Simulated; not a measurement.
# Magnetic starts on NiTe in the NiAs structure

Aim: find out whether NiTe in the NiAs structure keeps magnetic moments.

Calculated with an electronic-structure code; PBEsol with U = 4.8 eV on Ni d, ortho-atomic projectors; plane waves, U on orthogonalised atomic orbitals unless named otherwise, collinear spin, no spin–orbit coupling.

## 1. The starting structure

Symmetry: P6_3/mmc, No. 194, hexagonal system. The conventional cell has a = 3.948 Å, b = 3.948 Å, c = 5.165 Å, α = 90.00°, β = 90.00°, γ = 120.00°. Nearest to Ni lie 2 Ni at 2.58 Å and 6 Te at 2.62 Å. Nearest to Te lie 6 Ni at 2.62 Å. NiAs prototype, lattice guessed from radii. Farther neighbours and most contacts between anions are not listed.

This cell was built for the study (NiAs prototype, lattice guessed from radii), not taken from an experiment; the compound need not form in this structure.

The cell was relaxed beforehand under PBEsol with U = 6 eV on Ni d, ortho-atomic projectors, from parallel moments.

## 2. Which atoms carry moments

One run in the crystal's own cell, under PBEsol with U = 4.8 eV on Ni d, ortho-atomic projectors, shows which elements keep a moment. Transition or f elements with 0.3 μB or more enter the spin model; moments induced on other atoms do not.

input.yaml

```yaml
crystal:
  lattice:
    - [3.948340984, 2.882e-05, 0.0]
    - [-1.974195451, 3.419349185, 0.0]
    - [0.0, 0.0, 5.164649046]
  atoms:
    - { symbol: Ni, position: [0.0, 0.0, 0.0], spin: 2.0 }
    - { symbol: Ni, position: [0.0, 0.0, 0.5], spin: 2.0 }
    - { symbol: Te, position: [0.333333333, 0.666666667, 0.25] }
    - { symbol: Te, position: [0.666666667, 0.333333333, 0.75] }
magnetization:
  spin_polarized: true
kpoints:
  mp_grid: { grid: [8, 8, 5] }
hamiltonian:
  xc: pbesol
  hubbard:
    sites: [{ species: Ni, l: d, u_eff: 4.8 }]
    projectors: ortho-atomic
scf:
  occupations: { method: fermi_dirac, width: 0.05 }
output:
  eigenvalues: true
```

Launch:

```sh
$ dft run input.yaml --threads 4 --pin off --max-ram 8192MiB --backend cpu --events-out ev --progress --plain --runs-dir out
```

Numbers of over 12 decimals in the logs are rounded to 6 here.

Log:

```text
Engine: dft, aarch64-unknown-linux-gnu
Pseudopotentials: kind: paw
Pseudopotential: Ni, paw, valence charge 18, recommended cutoff 420 eV (normal), Ni.paw
Pseudopotential: Te, paw, valence charge 16, recommended cutoff 420 eV (normal), Te.paw
Functional definition: PBEsol
  exchange = pbesol_x
  correlation = pbesol_c
Crystal: 4 atoms, lattice volume = 69.727 Å³
Basis set: ecut = 420 eV, 1385 PW (Γ)
Bands: 44, of which v1, the nominal top of the filled ones, is band 34 counted from 1 (33 counted from 0)
Symmetry: 24 space group operations
Space group: P63/mmc (ITA 194), of the structure as read, at distance tolerance 4.1e-5 Å
Magnetic group: BNS 194.263 (UNI 1493), of the structure as read, at distance tolerance 4.1e-5 Å
k-points: 30 of 320
Non-local potential: Ni, projectors of the file, l = 0: 3, l = 1: 2, l = 2: 3, l = 3: 1
Non-local potential: Te, projectors of the file, l = 0: 2, l = 1: 2, l = 2: 2, l = 3: 2
PAW form: soft (Blöchl's): semilocal exchange-correlation on the pseudo side does not see the compensation charge
PAW frozen core: Ni, regenerated for the run's functional, and the local potential with it (the file was generated under x = pbe(κ = 0.804, μ = 0.219515), c = pbe(β = 0.066725))
PAW frozen core: Te, regenerated for the run's functional, and the local potential with it (the file was generated under x = pbe(κ = 0.804, μ = 0.219515), c = pbe(β = 0.066725))
PAW one-centre angular grid: Ni, 590 points (default); XC on 64 Gauss nodes
PAW one-centre angular grid: Te, 590 points (default); XC on 64 Gauss nodes
Initial density: superposition of atomic densities (chi_scale 0.1, normalization cell)
Starting moments: Σ|m| = 4 μB on 2 of 4 sites
Initial wavefunctions: pseudopotential atomic-orbital guess
Functional: x = pbesol(κ = 0.804, μ = 0.123457), c = pbesol(β = 0.046)
SCF iter   1: F=—  HF=-25411.084206 eV  |F-HF|=—  |Δ(HF+E_count)|=         —  Δρ=2.19e-1 (↑3.51e-2 ↓2.19e-1)  dr2=2.55e1  dr2_m=9.58e0  M=0.645 μB ∫|m|=0.812 μB  β_m=0.30  ethr=3.10e-3  ⟨swp⟩=7.5  Hψ=10570  notcnv=0  defer=9
preconditioner: auto → Kerker (q_TF=auto, 2.717 Å⁻¹)  [metal: Δε(μ)=0.006 eV  Ē_g=11.655 eV  σ=0.050 eV  W_gap=0.03  n_scr=22 (ndim 8)  ℏωp=25.2 eV  f_vac=0.000  D(μ)=1.27/eV (n_scr^D=2)]
spin=Collinear: Kerker preconditioning applied to the charge; magnetization (m = ρ↑ − ρ↓) channel mixes plain (no charge-response kernel on spin).
SCF iter   2: F=—  HF=-25409.697194 eV  |F-HF|=—  |Δ(HF+E_count)|=    1.39e0  Δρ=7.81e-2 (↑6.91e-2 ↓7.81e-2)  dr2=2.49e0  dr2_m=3.21e0  M=0.948 μB ∫|m|=1.161 μB  β_m=0.30  ethr=3.10e-3  ⟨swp⟩=3.1  Hψ=6043  notcnv=0  defer=156
[...]
SCF 1 converged in 20 iterations: F = -25409.940902 eV  dr2 = 1.15e-10
[...]
Symmetry: 1 space group operations
k-points: 162 of 320 (time reversal used)
[...]
spin=Collinear: Kerker preconditioning applied to the charge; magnetization (m = ρ↑ − ρ↓) channel mixes plain (no charge-response kernel on spin).
[...]
an SCF from ferromagnetic starting moments (2.00, 2.00, 0.00, 0.00 Bohr magnetons, atom by atom) was given up at its iteration 8, 0.49 meV above the state that the run had reached, since its moments had collapsed: that state stands; the SCF set out from the atoms and, under a Hubbard term, can stand on another filling of the shells than the run's state, so that by this SCF it is not known whether that order lies lower
WARN: the starting moments were not kept: the SCF closed with an absolute magnetisation of 3.6e-5 μB, where they sum to 4 μB in size (2 sites). That is at most 0.1 of that sum. Measured as dr2_m measures the in/out step, that magnetisation stands 1.0e-9 eV from none, at or under the dr2_threshold of 1.0e-7 eV: it is no larger than a step whose dr2_m would equal this threshold. The system may hold no moment; this SCF  [...]
SCF converged after 20 iterations
Magnetization: -0.0000 μB (34.0000 up, 34.0000 down)
Absolute magnetization: 0.0000 μB (∫|ρ↑−ρ↓|, with the PAW one-centre terms)
Spin contamination: 0.0000 ħ² per cell (⟨S²⟩ above its minimum at these occupations)
Per-site moments (μB) at R_I (Å): [(-1.3525901628349911e-5, 1.065209), (-1.3525901628473796e-5, 1.065209), (-2.0672544155192753e-6, 1.080684), (-2.067254415446731e-6, 1.080684)]
Free energy (F): -25409.940902 eV
Harris-Foulkes:  -25409.940902 eV  (|F-HF|=0.00e0)
Internal energy: -25409.919642 eV  (E = F + TS)
E sigma→0 (E₀):  -25409.930272 eV
Entropy (-TS):   -0.021260 eV (-5.315 meV/atom)
Fermi energy:    15.414674 eV
--- Per-component energies (eV) ---
  E_band       = -997.050829
  E_kinetic    = 943.061379
  E_local      = -10171.360333  (includes V_loc(G=0)·N_el)
  E_nonlocal   = 683.908483
  E_hartree    = 4931.562319
  E_xc         = -417.588365
  E_vxc        = -429.621254  (∫ρ·V_xc dr)
  E_hubbard    = 3.662713  (on-site DFT+U / exact-exchange correction)
  E_vhub       = -36.532873  (the Hubbard potential's part of the band-sum identity)
  E_paw        = -12382.764574  (= ΣΔE_a)
  E_vpaw       = -1849.632182  (= ΣTr[D̂ρ^β])
  E_aug_tail   = 0.000682  (compensation charges beyond the density's cutoff)
  E_ewald      = -9001.546155
  E_core_change = 1.144208  (= ΣΔE_core)
  E_smearing   = -0.021260  (= −TS)
  E_closure    = 0.000000  (closes the sum)
  Σ components = -25409.940902   (vs F -25409.940902, Δ=0.00e0)
--- Band table (eV; the first three rows and the last of 60) ---
  k-point 0 ↑: bands = [... 30 lower, 14.5022, 14.5022, 14.6863, 16.7681, 16.7681, 17.0299, 17.5695, 19.5431, ... 6 higher]
  k-point 1 ↑: bands = [... 30 lower, 14.3557, 15.0911, 15.0911, 16.0014, 16.7123, 16.7123, 18.0648, 20.0243, ... 6 higher]
  k-point 2 ↑: bands = [... 30 lower, 13.8631, 14.3746, 15.9176, 15.9176, 16.4755, 16.4755, 19.2287, 20.2654, ... 6 higher]
  k-point 29 ↓: bands = [... 30 lower, 13.1178, 13.1297, 13.5381, 13.7419, 17.0778, 17.6763, 20.6579, 21.2440, ... 6 higher]
Occupation matrices written to <dir>
```

Wall time 28 s (4 threads of Arm Neoverse V1, shared host); peak memory 1 GiB; 1.8 min of CPU time.

In the SCF lines HF is the Harris–Foulkes energy and dr2 the Hartree energy of the density residual, in eV; the loop may stop once dr2 is under the threshold and the program's other checks hold. Hψ counts applications of the Hamiltonian.

No atom keeps a moment above 0.05 μB.

The run ends non-magnetic; no element reaches 0.3 μB.

## 3. Parallel+ start

The parallel start is run again with a narrower occupation width, which is kinder to small moments.

Edit input.yaml of step 2 so:

```diff
@@ -20,3 +20,3 @@
 scf:
-  occupations: { method: fermi_dirac, width: 0.05 }
+  occupations: { method: fermi_dirac, width: 0.04 }
 output:
```

Log:

```text
[...]
Crystal: 4 atoms, lattice volume = 69.727 Å³
Basis set: ecut = 420 eV, 1385 PW (Γ)
Bands: 44, of which v1, the nominal top of the filled ones, is band 34 counted from 1 (33 counted from 0)
Symmetry: 24 space group operations
[...]
k-points: 30 of 320
[...]
Starting moments: Σ|m| = 4 μB on 2 of 4 sites
[...]
SCF iter   1: F=—  HF=-25411.082278 eV  |F-HF|=—  |Δ(HF+E_count)|=         —  Δρ=2.19e-1 (↑3.51e-2 ↓2.19e-1)  dr2=2.55e1  dr2_m=9.57e0  M=0.646 μB ∫|m|=0.813 μB  β_m=0.30  ethr=3.10e-3  ⟨swp⟩=7.5  Hψ=10552  notcnv=0  defer=4
[...]
SCF iter  20: F=-25409.937034 eV  HF=-25409.937034 eV  |F-HF|=4.37e-11  |Δ(HF+E_count)|=  6.91e-10  Δρ=4.81e-7 (↑3.01e-7 ↓4.81e-7)  dr2=2.80e-10  dr2_m=6.06e-11  M=-0.000 μB ∫|m|=0.000 μB  ethr=6.14e-12  ⟨swp⟩=1.1  Hψ=6268  notcnv=0
SCF 1 converged in 20 iterations: F = -25409.937034 eV  dr2 = 2.80e-10
[...]
Symmetry: 1 space group operations
k-points: 162 of 320 (time reversal used)
[...]
SCF converged after 20 iterations
Magnetization: -0.0000 μB (34.0000 up, 34.0000 down)
Absolute magnetization: 0.0000 μB (∫|ρ↑−ρ↓|, with the PAW one-centre terms)
[...]
Per-site moments (μB) at R_I (Å): [(-1.721721129528797e-5, 1.065209), (-1.7217211295217727e-5, 1.065209), (-2.5548494737661158e-6, 1.080684), (-2.5548494736681636e-6, 1.080684)]
Free energy (F): -25409.937034 eV
[...]
Internal energy: -25409.923136 eV  (E = F + TS)
E sigma→0 (E₀):  -25409.930085 eV
Entropy (-TS):   -0.013898 eV (-3.474 meV/atom)
Fermi energy:    15.414653 eV
[...]
--- Band table (eV; the first three rows and the last of 60) ---
  k-point 0 ↑: bands = [... 30 lower, 14.5021, 14.5021, 14.6874, 16.7682, 16.7682, 17.0296, 17.5695, 19.5433, ... 6 higher]
  k-point 1 ↑: bands = [... 30 lower, 14.3567, 15.0912, 15.0912, 16.0011, 16.7124, 16.7124, 18.0648, 20.0245, ... 6 higher]
  k-point 2 ↑: bands = [... 30 lower, 13.8638, 14.3745, 15.9177, 15.9177, 16.4756, 16.4756, 19.2288, 20.2657, ... 6 higher]
  k-point 29 ↓: bands = [... 30 lower, 13.1183, 13.1302, 13.5385, 13.7422, 17.0778, 17.6763, 20.6579, 21.2440, ... 6 higher]
Occupation matrices written to <dir>
```

Run time: 27 s. Hardware: 4 threads; peak memory 1 GiB.

No atom keeps a moment above 0.05 μB.

The run ends non-magnetic.

## 4. Compensated +− start

Some crystals lose a parallel moment but keep an opposed one, so this pattern is tried.

input.yaml, the sections that differ from step 3:

```yaml
crystal:
  lattice:
    - [3.948340984, 2.882e-05, 0.0]
    - [-1.974195451, 3.419349185, 0.0]
    - [0.0, 0.0, 5.164649046]
  atoms:
    - { symbol: Ni, position: [0.0, 0.0, 0.0], spin: 2.0 }
    - { symbol: Ni, position: [0.0, 0.0, 0.5], spin: -2.0 }
    - { symbol: Te, position: [0.333333333, 0.666666667, 0.25] }
    - { symbol: Te, position: [0.666666667, 0.333333333, 0.75] }
output:
  eigenvalues: true
  write_density: true
  write_potential: true
  elf: true
  volumetric_format: npy
# magnetization, kpoints, hamiltonian, scf: as in step 3
```

Log:

```text
[...]
Crystal: 4 atoms, lattice volume = 69.727 Å³
Basis set: ecut = 420 eV, 1385 PW (Γ)
Bands: 44, of which v1, the nominal top of the filled ones, is band 34 counted from 1 (33 counted from 0)
Symmetry: 12 space group operations
[...]
k-points: 40 of 320
[...]
Starting moments: Σ|m| = 4 μB on 2 of 4 sites
[...]
k-point 1 ↑: bands = [... 30 lower, 14.3567, 15.0911, 15.0911, 16.0011, 16.7123, 16.7123, 18.0648, 20.0245, ... 6 higher]
  k-point 2 ↑: bands = [... 30 lower, 13.8638, 14.3745, 15.9176, 15.9176, 16.4755, 16.4755, 19.2288, 20.2656, ... 6 higher]
  k-point 39 ↓: bands = [... 30 lower, 13.1183, 13.1301, 13.5385, 13.7422, 17.0778, 17.6763, 20.6578, 21.2440, ... 6 higher]
Occupation matrices written to <dir>
[key lines of the parts left out:]
SCF converged after 25 iterations
Magnetization: 0.0000 μB (34.0000 up, 34.0000 down)
Free energy (F): -25409.937034 eV
Fermi energy:    15.414630 eV
```

It took 48 s on 4 threads; peak memory 1 GiB; 3.1 min of CPU time.

No atom keeps a moment above 0.05 μB.

The run ends non-magnetic.

## 5. Compensated q=(0,1/2,0) +−−+ start

Some crystals lose a parallel moment but keep an opposed one, so this pattern is tried.

input.yaml, the sections that differ from step 4:

```yaml
crystal:
  lattice:
    - [3.948340984, 2.882e-05, 0.0]
    - [-3.948390902, 6.83869837, 0.0]
    - [0.0, 0.0, 5.164649046]
  atoms:
    - { symbol: Ni, position: [0.0, 0.0, 0.0], spin: 2.0 }
    - { symbol: Ni, position: [0.0, 0.5, 0.0], spin: -2.0 }
    - { symbol: Ni, position: [0.0, 0.0, 0.5], spin: -2.0 }
    - { symbol: Ni, position: [0.0, 0.5, 0.5], spin: 2.0 }
    - { symbol: Te, position: [0.333333333, 0.3333333335, 0.25] }
    - { symbol: Te, position: [0.333333333, 0.8333333335, 0.25] }
    - { symbol: Te, position: [0.666666667, 0.1666666665, 0.75] }
    - { symbol: Te, position: [0.666666667, 0.6666666665, 0.75] }
kpoints:
  mp_grid: { grid: [8, 4, 5] }
output:
  eigenvalues: true
# magnetization, hamiltonian, scf: as in step 4
```

Log:

```text
[...]
Crystal: 8 atoms, lattice volume = 139.454 Å³
Basis set: ecut = 420 eV, 2735 PW (Γ)
Bands: 87, of which v1, the nominal top of the filled ones, is band 68 counted from 1 (67 counted from 0)
Symmetry: 8 space group operations
[...]
k-points: 39 of 160
[...]
Starting moments: Σ|m| = 8 μB on 4 of 8 sites
[...]
k-point 1 ↑: bands = [... 64 lower, 14.5122, 15.0911, 15.0911, 16.0011, 16.2798, 16.7124, 16.7124, 16.7308, ... 15 higher]
  k-point 2 ↑: bands = [... 64 lower, 14.3745, 15.3264, 15.3781, 15.9176, 15.9176, 16.3416, 16.4756, 16.4756, ... 15 higher]
  k-point 38 ↓: bands = [... 64 lower, 13.6680, 13.6680, 13.9170, 13.9170, 16.5511, 16.5511, 17.6838, 17.6838, ... 15 higher]
Occupation matrices written to <dir>
[key lines of the parts left out:]
SCF converged after 20 iterations
Magnetization: 0.0000 μB (68.0000 up, 68.0000 down)
Free energy (F): -50819.874067 eV
Fermi energy:    15.414639 eV
```

It took 1.9 min on 4 threads; peak memory 1.8 GiB.

No atom keeps a moment above 0.05 μB.

The run ends non-magnetic.

## 6. Outcome

```yaml
start_parallel: non-magnetic
start_compensated: non-magnetic
start_compensated_q_0_1_over_2_0: non-magnetic
```

**Reading.** NiTe in the NiAs structure keeps no moment at this level from any start that finished. The cell was built from a prototype and relaxed; a distortion that needs a larger cell, or another structure that the compound may prefer, is not captured.

[Logs and program files are shortened in this print: banners, set-up blocks, solver, clock and traceback lines can be left out without a mark of their own.]

[Logs are printed without paths, hosts, clocks, repeated set-up lines and the standing remarks that a program may print on its own settings, such as how far it seeks lower states.]

[Hosts, paths, dates, database ids (printed as entryN), source tags and the programs' standing remarks are cut or masked in the printed files.]

[Where a cell is said to come from a database of computed structures, the database is the Materials Project.]
